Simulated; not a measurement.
## HfS2 (1T monolayer): band gap by G0W0 on PBE

Wanted: the fundamental gap of HfS2 (1T monolayer) with a many-body correction, and what it costs.

Calculated with an electronic-structure code; PBE, then G0W0 on it, plane waves, PAW.

**1. The starting structure**

The cell holds 3 atoms: 1 Hf and 2 S. Its edges and angles: a = 3.640 Å, b = 3.640 Å, c = 33.000 Å, α = 90.0°, β = 90.0°, γ = 120.0°. Vacuum lies along c.

The start is a generated structure, not a measured one. At the settings of the band run the largest force is still 0.07 eV/Å. Spin-orbit coupling is left out unless a step names it. The Coulomb interaction is cut off across the vacuum.

**2. Relaxation**

A relaxation at this level of theory: leftover forces would pass straight into the levels.

This step: DFT, PBE-D3(BJ), plane waves, PAW; PAW set soft_1.

The input, input.yaml:

```yaml
crystal:
  lattice:
    - [3.64, 0.0, 0.0]
    - [-1.82, 3.1523324698, 0.0]
    - [0.0, 0.0, 33.0]
  atoms:
    - { symbol: Hf, position: [0.0, 0.0, 0.5] }
    - { symbol: S, position: [0.3333333333, 0.6666666667, 0.5439393939] }
    - { symbol: S, position: [0.6666666667, 0.3333333333, 0.4560606061] }
  periodic: [true, true, false]
kpoints:
  mp_grid: { grid: [6, 6, 1] }
hamiltonian:
  xc: pbe
  dispersion: d3bj
  pseudopotentials: { kind: paw, paw: { folder: soft_1 } }
scf:
  occupations: { method: fermi_dirac, width: 0.02 }
relax:
  f_tol: 0.01
  max_steps: 100
  cell: {}
```

Command:

```bash
dft run input.yaml --threads 3 --pin off --max-ram 92160MiB --backend cuda --events-out ev --progress --plain --runs-dir out --devices 1 --max-vram 13GiB
```

Numbers of over 12 decimals in the logs are rounded to 6 here.

The log of the run:

```text
GPUs: using 1 of 1 available (devices: 1).
Engine: dft, x86_64-unknown-linux-gnu
Pseudopotentials: kind: paw
Pseudopotential: Hf, paw, valence charge 26, recommended cutoff 420 eV (normal), soft_1/Hf.paw
Pseudopotential: S, paw, valence charge 6, recommended cutoff 420 eV (normal), soft_1/S.paw
Functional definition: PBE
  parameter kappa = 0.804
  parameter beta = 0.066725
  exchange = pbe_x(kappa = kappa, mu = beta*pi^2/3)
  correlation = pbe_c(beta = beta)
device memory: the entry about to start is reckoned to put 2.9 GiB on a device that reports 57.9 GiB free (of which the cap on the GPU budget leaves the run 13.0 GiB)
GPU FFT provider: cuFFT
GPU libraries: cuBLAS 13.8.2, cuFFT 12.4.0, cuSOLVER 12.3.4
Crystal: 3 atoms, lattice volume = 378.658 Å³
Basis set: ecut = 420 eV, 7311 PW (Γ), exchange–correlation on 50×50×450 points (8 copies of the dense FFT grid, shifted against one another)
Bands: 23, of which v1, the nominal top of the filled ones, is band 19 counted from 1 (18 counted from 0)
Symmetry: 12 space group operations
Space group: P-3m1 (ITA 164), of the structure as read, at distance tolerance 7.2e-5 Å
k-points: 7 of 36
Non-local potential: Hf, projectors of the file, l = 0: 3, l = 1: 2, l = 2: 2, l = 3: 3
Non-local potential: S, projectors of the file, l = 0: 2, l = 1: 2, l = 2: 1
PAW form: soft (Blöchl's): semilocal exchange-correlation on the pseudo side does not see the compensation charge
PAW one-centre angular grid: Hf, 590 points (default); XC on 64 Gauss nodes
PAW one-centre angular grid: S, 110 points (default); XC on 64 Gauss nodes
Initial density: superposition of atomic densities (neutral atoms: chi_scale 0, normalization atom)
Initial wavefunctions: pseudopotential atomic-orbital guess
GPU buffer pool allocated for 140625 grid points (all kernels)
GPU transforms: local potential and band sums: pruned to the plane-wave sphere, on 25×25×225
Functional: x = pbe(κ = 0.804, μ = 0.219515), c = pbe(β = 0.066725)
SCF iter   1: F=—  HF=-17532.634914 eV  |F-HF|=—  |Δ(HF+E_count)|=         —  Δρ=2.26e-2  dr2=3.16e0  ethr=3.10e-3  ⟨swp⟩=16.0  Hψ=1301  notcnv=0
preconditioner: auto → Resta (q_TF=auto, 1.860 Å⁻¹)  ε∞=1.8  [insulator: Δε(μ)=2.249 eV  Ē_g=11.531 eV  σ=0.020 eV  W_gap=1.00  n_scr=18 (ndim 8)  ℏωp=10.5 eV  f_vac=0.795  D(μ)=0.00/eV (n_scr^D=0)  ε∞_Penn≈1.8  vacuum switching on, ρ_ref=9.6e-3 e/Å³]
SCF iter   2: F=—  HF=-17531.793442 eV  |F-HF|=—  |Δ(HF+E_count)|=   8.41e-1  Δρ=9.21e-3  dr2=4.44e-1  ethr=3.10e-3  ⟨swp⟩=4.0  Hψ=448  notcnv=0
SCF iter   3: F=—  HF=-17531.721556 eV  |F-HF|=—  |Δ(HF+E_count)|=   7.19e-2  Δρ=4.80e-3  dr2=9.39e-2  ethr=1.17e-3  ⟨swp⟩=4.3  Hψ=441  notcnv=0
SCF iter   4: F=—  HF=-17531.712944 eV  |F-HF|=—  |Δ(HF+E_count)|=   8.61e-3  Δρ=2.27e-3  dr2=1.47e-2  ethr=2.47e-4  ⟨swp⟩=3.3  Hψ=378  notcnv=0
SCF iter   5: F=—  HF=-17531.713966 eV  |F-HF|=—  |Δ(HF+E_count)|=   1.02e-3  Δρ=5.30e-4  dr2=9.25e-4  ethr=3.88e-5  ⟨swp⟩=3.4  Hψ=334  notcnv=0
SCF iter   6: F=—  HF=-17531.713960 eV  |F-HF|=—  |Δ(HF+E_count)|=   5.77e-6  Δρ=1.20e-4  dr2=4.17e-5  ethr=2.44e-6  ⟨swp⟩=3.3  Hψ=359  notcnv=0
SCF iter   7: F=—  HF=-17531.714106 eV  |F-HF|=—  |Δ(HF+E_count)|=   1.46e-4  Δρ=3.66e-5  dr2=4.01e-6  ethr=1.10e-7  ⟨swp⟩=3.1  Hψ=376  notcnv=0
SCF iter   8: F=—  HF=-17531.714105 eV  |F-HF|=—  |Δ(HF+E_count)|=   1.18e-6  Δρ=8.97e-6  dr2=2.27e-7  ethr=1.06e-8  ⟨swp⟩=3.1  Hψ=360  notcnv=0
SCF iter   9: F=-17531.714105 eV  HF=-17531.714105 eV  |F-HF|=1.09e-8  |Δ(HF+E_count)|=   7.82e-8  Δρ=2.20e-6  dr2=1.85e-8  ethr=2.63e-10  ⟨swp⟩=7.4  Hψ=863  notcnv=0
SCF 1 converged in 9 iterations: F = -17531.714105 eV  dr2 = 1.85e-8
  greatest PAW one-centre occupation: 0.999 electrons in one spin orbital (limit 2), on the Hf atom at site 0 (counted from 0), in its partial waves of l = 0
relax step   1: F+E_penalty+E_count = -17531.71410469 eV  Δ(F+E_penalty+E_count) = +0.000e0 eV  max|allowed force component| = 5.918e-2 eV/Å  Δτ_max = 0.0000 Å  P = -0.611 N/m  Ω = 378.658 Å³  fix = [c, alpha, beta]  reactions: c -0.000 N/m  (9 SCF iters, dr2 threshold 1.00e-7 eV, accepted)
[...]
relax step   2: F+E_penalty+E_count = -17531.71607105 eV  Δ(F+E_penalty+E_count) = -1.966e-3 eV  max|allowed force component| = 3.789e-2 eV/Å  Δτ_max = 0.0008 Å  P = +0.045 N/m  Ω = 375.275 Å³  energy of the carried Pulay correction = +1.217e-4 eV  fix = [c, alpha, beta]  reactions: c +0.000 N/m  (6 SCF iters, dr2 threshold 3.00e-7 eV, accepted)
[...]
relax step   3: F+E_penalty+E_count = -17531.71609700 eV  Δ(F+E_penalty+E_count) = -2.595e-5 eV  max|allowed force component| = 3.297e-2 eV/Å  Δτ_max = 0.0079 Å  P = +0.009 N/m  Ω = 374.318 Å³  energy of the carried Pulay correction = +1.563e-4 eV  fix = [c, alpha, beta]  (5 SCF iters, dr2 threshold 8.97e-8 eV, rejected (line search))
[...]
relax step   4: F+E_penalty+E_count = -17531.71621399 eV  Δ(F+E_penalty+E_count) = -1.429e-4 eV  max|allowed force component| = 4.804e-5 eV/Å  Δτ_max = 0.0038 Å  P = -0.001 N/m  Ω = 374.961 Å³  energy of the carried Pulay correction = +1.331e-4 eV  fix = [c, alpha, beta]  reactions: c -0.000 N/m  (8 SCF iters, accepted)
[...]
relax step   5: F+E_penalty+E_count = -17531.71607784 eV  Δ(F+E_penalty+E_count) = +1.362e-4 eV  max|allowed force component| = 7.206e-5 eV/Å  Δτ_max = 0.0000 Å  P = -0.002 N/m  Ω = 374.961 Å³  fix = [c, alpha, beta]  reactions: c -0.000 N/m  stress off target by 1.86e-3 N/m on what of the cell is left free  SCF on the basis re-selected at this cell (its energy is not comparable with the rows above)  (8 SCF iters)
basis re-selected at this cell: Δ(F+E_penalty+E_count) = +1.362e-4 eV, ΔP = -0.001 N/m vs the last step (what re-selecting the basis moved, of the pressure what is left beyond the Pulay correction that the steps carried, after the strain that the cell walked since its last selection, with what the two solves' SCF thresholds leave and, on support functions, any second-order correction that the steps lacked; it is no m [...]
SCF converged after 8 iterations
Free energy (F): -17531.716078 eV
Harris-Foulkes:  -17531.716078 eV  (|F-HF|=1.09e-10)
Internal energy: -17531.716078 eV  (E = F + TS)
E sigma→0 (E₀):  -17531.716078 eV
Fermi energy:    -5.736036 eV
--- Per-component energies (eV) ---
  E_band       = -790.054052
  E_kinetic    = 615.966954
  E_local      = -89878.990443  (includes V_loc(G=0)·N_el)
  E_nonlocal   = 130.049933
  E_hartree    = 44420.563522
  E_xc         = -443.790669
  E_vxc        = -419.383647  (∫ρ·V_xc dr)
  E_paw        = -8914.804383  (= ΣΔE_a)
  E_vpaw       = -78.823989  (= ΣTr[D̂ρ^β])
  E_aug_tail   = 0.000081  (compensation charges beyond the density's cutoff)
  E_ewald      = 36539.972744
  E_disp       = -0.683815  (pairwise vdW)
  E_smearing   = -0.000000  (= −TS)
  E_closure    = -0.000000  (closes the sum)
  Σ components = -17531.716078   (vs F -17531.716078, Δ=0.00e0)
--- Forces (eV/Å), atoms counted from 1 ---
  atom   1  Hf     0.00000000     0.00000000     0.00000000
  atom   2  S      0.00000000     0.00000000     0.00007206
  atom   3  S      0.00000000    -0.00000000    -0.00007206
  max |Σ_I F_I| component: 1.85e-17 eV/Å
--- 2D stress c σ (N/m, compression-positive) ---
       -0.001855      -0.000000       0.000000
        0.000000      -0.001855       0.000000
        0.000000       0.000000       0.000000
  P = ½ c Tr σ = -0.0019 N/m
--- Band table (eV; the first three rows and the last of 7) ---
  k-point 0: bands = [... 15 lower, -8.9666, -7.2548, -6.3414, -6.3414, -4.2908, -4.2908, -3.5763, -1.0338]
  k-point 1: bands = [... 15 lower, -8.8205, -7.8625, -6.9288, -6.8541, -4.4290, -3.5148, -3.0522, -1.4609]
  k-point 2: bands = [... 15 lower, -8.8885, -8.7048, -7.3858, -7.2490, -4.9391, -2.6014, -2.3729, -0.6274]
  k-point 6: bands = [... 15 lower, -9.7984, -8.2332, -8.2332, -8.1521, -3.5361, -2.7290, -2.7290, -0.4103]
--- Relaxed structure (4 steps of the walk, 3 accepted, 1 SCFs on fresh bases) ---
  F+E_penalty+E_count = -17531.71607784 eV   max|allowed force component| = 7.206e-5 eV/Å   (the final SCF, on the basis selected at the relaxed cell)
  cell:  # Å, volume = 374.9605 Å³
    - [3.622184, 0.0, 0.0]
    - [-1.811092, 3.136903, 0.0]
    - [0.0, 0.0, 33.0]
  atoms:
    - { symbol: Hf, position: [0, 0, 0.500000] }
    - { symbol: S, position: [0.333333, 0.666667, 0.544031] }
    - { symbol: S, position: [0.666667, 0.333333, 0.455969] }
```

Run time: 13 s. Hardware: 1 × NVIDIA H100 80GB HBM3 (shared by 6 runs) with 3 threads of AMD EPYC 7R13 (Zen 3), shared host; peak memory 1 GiB.

Relaxation path:

| step | energy less that of the first step (eV) | largest force component (eV/Å) | volume (Å³) |
| --- | --- | --- | --- |
| 1 | 0.0000 | 0.0592 | 378.66 |
| 2 | -0.0020 | 0.0379 | 375.27 |
| 3 | -0.0020 | 0.0330 | 374.32 |
| 4 | -0.0021 | 0.0000 | 374.96 |
| 5* | -0.0020 | 0.0001 | 374.96 |

Relaxation steps marked * repeat the geometry before them on a plane-wave basis chosen anew for their cell, so energy and pressure can jump there. Relaxation step 3 was tried and not accepted.

The run keeps the 12 symmetry operations that it works with, so distortions that break them were not tested.

| cell as run | before | after | change |
| --- | --- | --- | --- |
| a (Å) | 3.640 | 3.622 | -0.5 % |
| b (Å) | 3.640 | 3.622 | -0.5 % |

Final coordinates:

```xyz
3
Lattice="3.6222 0.0000 0.0000 -1.8111 3.1369 0.0000 0.0000 0.0000 33.0000" Properties=species:S:1:pos:R:3
Hf    0.0000    0.0000   16.5000
S     0.0000    2.0913   17.9530
S     1.8111    1.0456   15.0470
```

**3. The PBE band structure**

Levels along a band path, at the cheap level, show where the edges lie and whether the meshes to come will hold them.

This step: DFT, PBE, plane waves, PAW; PAW set soft_1.

The cell differs from the one that the last finished run ended in (c 33.000 → 29.000 Å).

The input, input.yaml:

```yaml
crystal:
  lattice:
    - [3.6221838344, 0.0, 0.0]
    - [-1.8110919172, 3.1369032178, 0.0]
    - [0.0, 0.0, 29.0]
  atoms:
    - { symbol: Hf, position: [0.0, 0.0, 0.5] }
    - { symbol: S, position: [0.3333333333, 0.6666666667, 0.5501038486] }
    - { symbol: S, position: [0.6666666667, 0.3333333333, 0.4498961514] }
  periodic: [true, true, false]
kpoints:
  mp_grid: { grid: [6, 6, 1] }
  band_path:
    path:
      - [0, 0, 0]
      - [0.5, 0, 0]
      - [0.3333333333333, 0.3333333333333, 0]
      - [0, 0, 0]
    npoints: 10
hamiltonian:
  xc: pbe
  pseudopotentials: { kind: paw, paw: { folder: soft_1 } }
scf:
  occupations: { method: fermi_dirac, width: 0.02 }
  n_extra_bands: 5
output:
  eigenvalues: true
  forces: true
  stress: true
  write_density: true
  write_potential: true
  elf: true
  volumetric_format: npy
```

The log of the run:

```text
[...]
GPUs: using 1 of 1 available (devices: 1).
[...]
GPU FFT provider: cuFFT
GPU libraries: cuBLAS 13.8.2, cuFFT 12.4.0, cuSOLVER 12.3.4
Crystal: 3 atoms, lattice volume = 329.511 Å³
Basis set: ecut = 420 eV, 6337 PW (Γ), exchange–correlation on 50×50×400 points (8 copies of the dense FFT grid, shifted against one another)
Bands: 24, of which v1, the nominal top of the filled ones, is band 19 counted from 1 (18 counted from 0)
Symmetry: 12 space group operations
[...]
k-points: 7 of 36
[...]
GPU buffer pool allocated for 125000 grid points (all kernels)
[...]
SCF iter   1: F=—  HF=-17531.936076 eV  |F-HF|=—  |Δ(HF+E_count)|=         —  Δρ=2.41e-2  dr2=3.10e0  ethr=3.10e-3  ⟨swp⟩=16.3  Hψ=1419  notcnv=0
[...]
SCF iter   9: F=-17531.032270 eV  HF=-17531.032270 eV  |F-HF|=5.56e-8  |Δ(HF+E_count)|=   1.61e-7  Δρ=3.32e-6  dr2=6.80e-8  ethr=2.63e-10  ⟨swp⟩=26.4  Hψ=2232  notcnv=0
SCF 1 converged in 9 iterations: F = -17531.032270 eV  dr2 = 6.80e-8
[...]
NSCF: frozen V_eff on 31 k-points, pencils in batches of 32, up to order 108
WARN: The input density's exchange-correlation potential varies sharply where the density is thin. Do not read a vacuum level from v_tot or v_xc, or from such a field of the output density. On a cell that repeats whose density bears no net charge and no dipole along the vacuum's axis use v_es (v_loc + v_h of the components); under efield.dipole_correction with no amplitude use v_es + v_field, which holds any external [...]
SCF converged after 9 iterations
Free energy (F): -17531.032270 eV
[...]
Internal energy: -17531.032270 eV  (E = F + TS)
E sigma→0 (E₀):  -17531.032270 eV
Fermi energy:    -5.735964 eV
[...]
--- Forces (eV/Å), atoms counted from 1 ---
  atom   1  Hf     0.00000000     0.00000000     0.00000000
  atom   2  S     -0.00000000    -0.00000000     0.07279974
  atom   3  S      0.00000000     0.00000000    -0.07279974
  max |Σ_I F_I| component: 1.39e-17 eV/Å
--- 2D stress c σ (N/m, compression-positive) ---
        1.066922       0.000000       0.000000
        0.000000       1.066922       0.000000
        0.000000       0.000000       0.000000
  P = ½ c Tr σ = 1.0669 N/m
--- Band table (eV; the first three rows and the last of 7) ---
  k-point 0: bands = [... 15 lower, -8.9665, -7.2547, -6.3413, -6.3413, -4.2906, -4.2906, -3.5761, -1.0336, ... 1 higher]
  k-point 1: bands = [... 15 lower, -8.8204, -7.8624, -6.9288, -6.8540, -4.4289, -3.5147, -3.0521, -1.4608, ... 1 higher]
  k-point 2: bands = [... 15 lower, -8.8884, -8.7047, -7.3857, -7.2490, -4.9390, -2.6012, -2.3728, -0.6273, ... 1 higher]
  k-point 6: bands = [... 15 lower, -9.7984, -8.2331, -8.2331, -8.1521, -3.5359, -2.7288, -2.7288, -0.4102, ... 1 higher]
```

It took 4.2 s on 1 × NVIDIA H100 80GB HBM3 (shared by 6 runs) with 3 threads; peak memory 1 GiB; 5.5 s of CPU time.

Reading the cycles: dr2 is the Hartree energy of the density residual (eV), the measure of convergence; HF is the Harris–Foulkes estimate of the energy, which meets the free energy F at convergence.

Numbers from this step:

- filled bands: 19
- gap: 1.219 eV
- valence top at: Γ
- conduction bottom at: M
- least direct gap: 2.051 eV
- cell height: 29.00 Å
- thickness between outer atoms: 2.906 Å
- ionisation potential (top face): 6.341 eV
- electron affinity (top face): 5.122 eV

The gap is indirect, with the least direct gap 0.83 eV higher.

Electronic bands along the path, in eV, zero at the top of the highest nominally filled band:

| point | band 16 | band 17 | band 18 | band 19 | band 20 | band 21 | band 22 | band 23 |
| --- | --- | --- | --- | --- | --- | --- | --- | --- |
| Γ | -2.63 | -0.91 | 0.00 | 0.00 | 2.05 | 2.05 | 2.77 | 5.31 |
| halfway | -2.42 | -2.38 | -0.90 | -0.57 | 1.64 | 3.34 | 3.66 | 5.04 |
| M | -2.43 | -2.33 | -1.31 | -1.05 | 1.22 | 4.14 | 4.23 | 6.24 |
| halfway | -2.42 | -2.25 | -1.92 | -1.40 | 2.07 | 3.89 | 3.95 | 5.62 |
| K | -3.46 | -1.89 | -1.89 | -1.81 | 2.81 | 3.61 | 3.61 | 5.93 |
| halfway | -2.74 | -2.13 | -1.58 | -0.60 | 2.39 | 2.63 | 4.12 | 5.02 |
| Γ | -2.63 | -0.91 | 0.00 | 0.00 | 2.05 | 2.05 | 2.77 | 5.31 |

Valence density in the ca plane at fractional y = 0.000, with atoms of Hf within 0.2 Å of it. It is the smooth field of the valence electrons, not physical close to the nuclei.

Ten steps, logarithmic in the rise over the least value, from '0' (0 e/Å³) to '9' (44 e/Å³), each cell a mean:
```
00000000000000000000002698410000000000000000
00000000000000000000001344210000000000000000
00000000000000000000011111111000000000000000
00000000000000000000111000011100000000000000
00000000000000000001111000011100000000000000
00000000000000000000111000011100000000000000
00000000000000000000001122110000000000000000
00000000000000000000002576310000000000000000
00000000000000000000003799510000000000000000
```
Columns run along c (16.0 Å, from fractional 0.20 to 0.75 of the cell), rows up along a (3.6 Å). Atoms in or near the plane, at fractional coordinates: Hf at (0.50, 0.00).

Electrostatic potential energy in the ca plane at fractional y = 0.000, with atoms of Hf within 0.2 Å of it. With pseudopotentials it is smooth inside the atoms' cores, unlike the true potential.

Ten even steps from '0' (-34 eV) to '9' (0 eV), each cell a mean:
```
99999999999999999999861000047899999999999999
99999999999999999999874100268999999999999999
99999999999999999999887655678899999999999999
99999999999999999998888888887899999999999999
99999999999999999998778888887889999999999999
99999999999999999998888777788899999999999999
99999999999999999999886322578999999999999999
99999999999999999999873000158999999999999999
99999999999999999999861021037899999999999999
```
Columns run along c (16.0 Å, from fractional 0.20 to 0.75 of the cell; values clipped at the 3rd and 97th percentile), rows up along a (3.6 Å). Atoms in or near the plane, at fractional coordinates: Hf at (0.50, 0.00).

(Part 1 of 2 ends here.)

[Paths, hosts, dates, memory and timing lines, banners, echoed tables and standing remarks are left out of the program output.]

[Logs are printed without paths, hosts, clocks, repeated set-up lines and the standing remarks that a program may print on its own settings, such as how far it seeks lower states.]

[Runs of the session that timed out or met a known fault of the program may be left out.]

[Cells called generated may have been cut or substituted from an entry of the Crystallography Open Database or the Materials Project.]

[Hosts, paths, dates, database ids (printed as entryN), source tags and the programs' standing remarks are cut or masked in the printed files.]
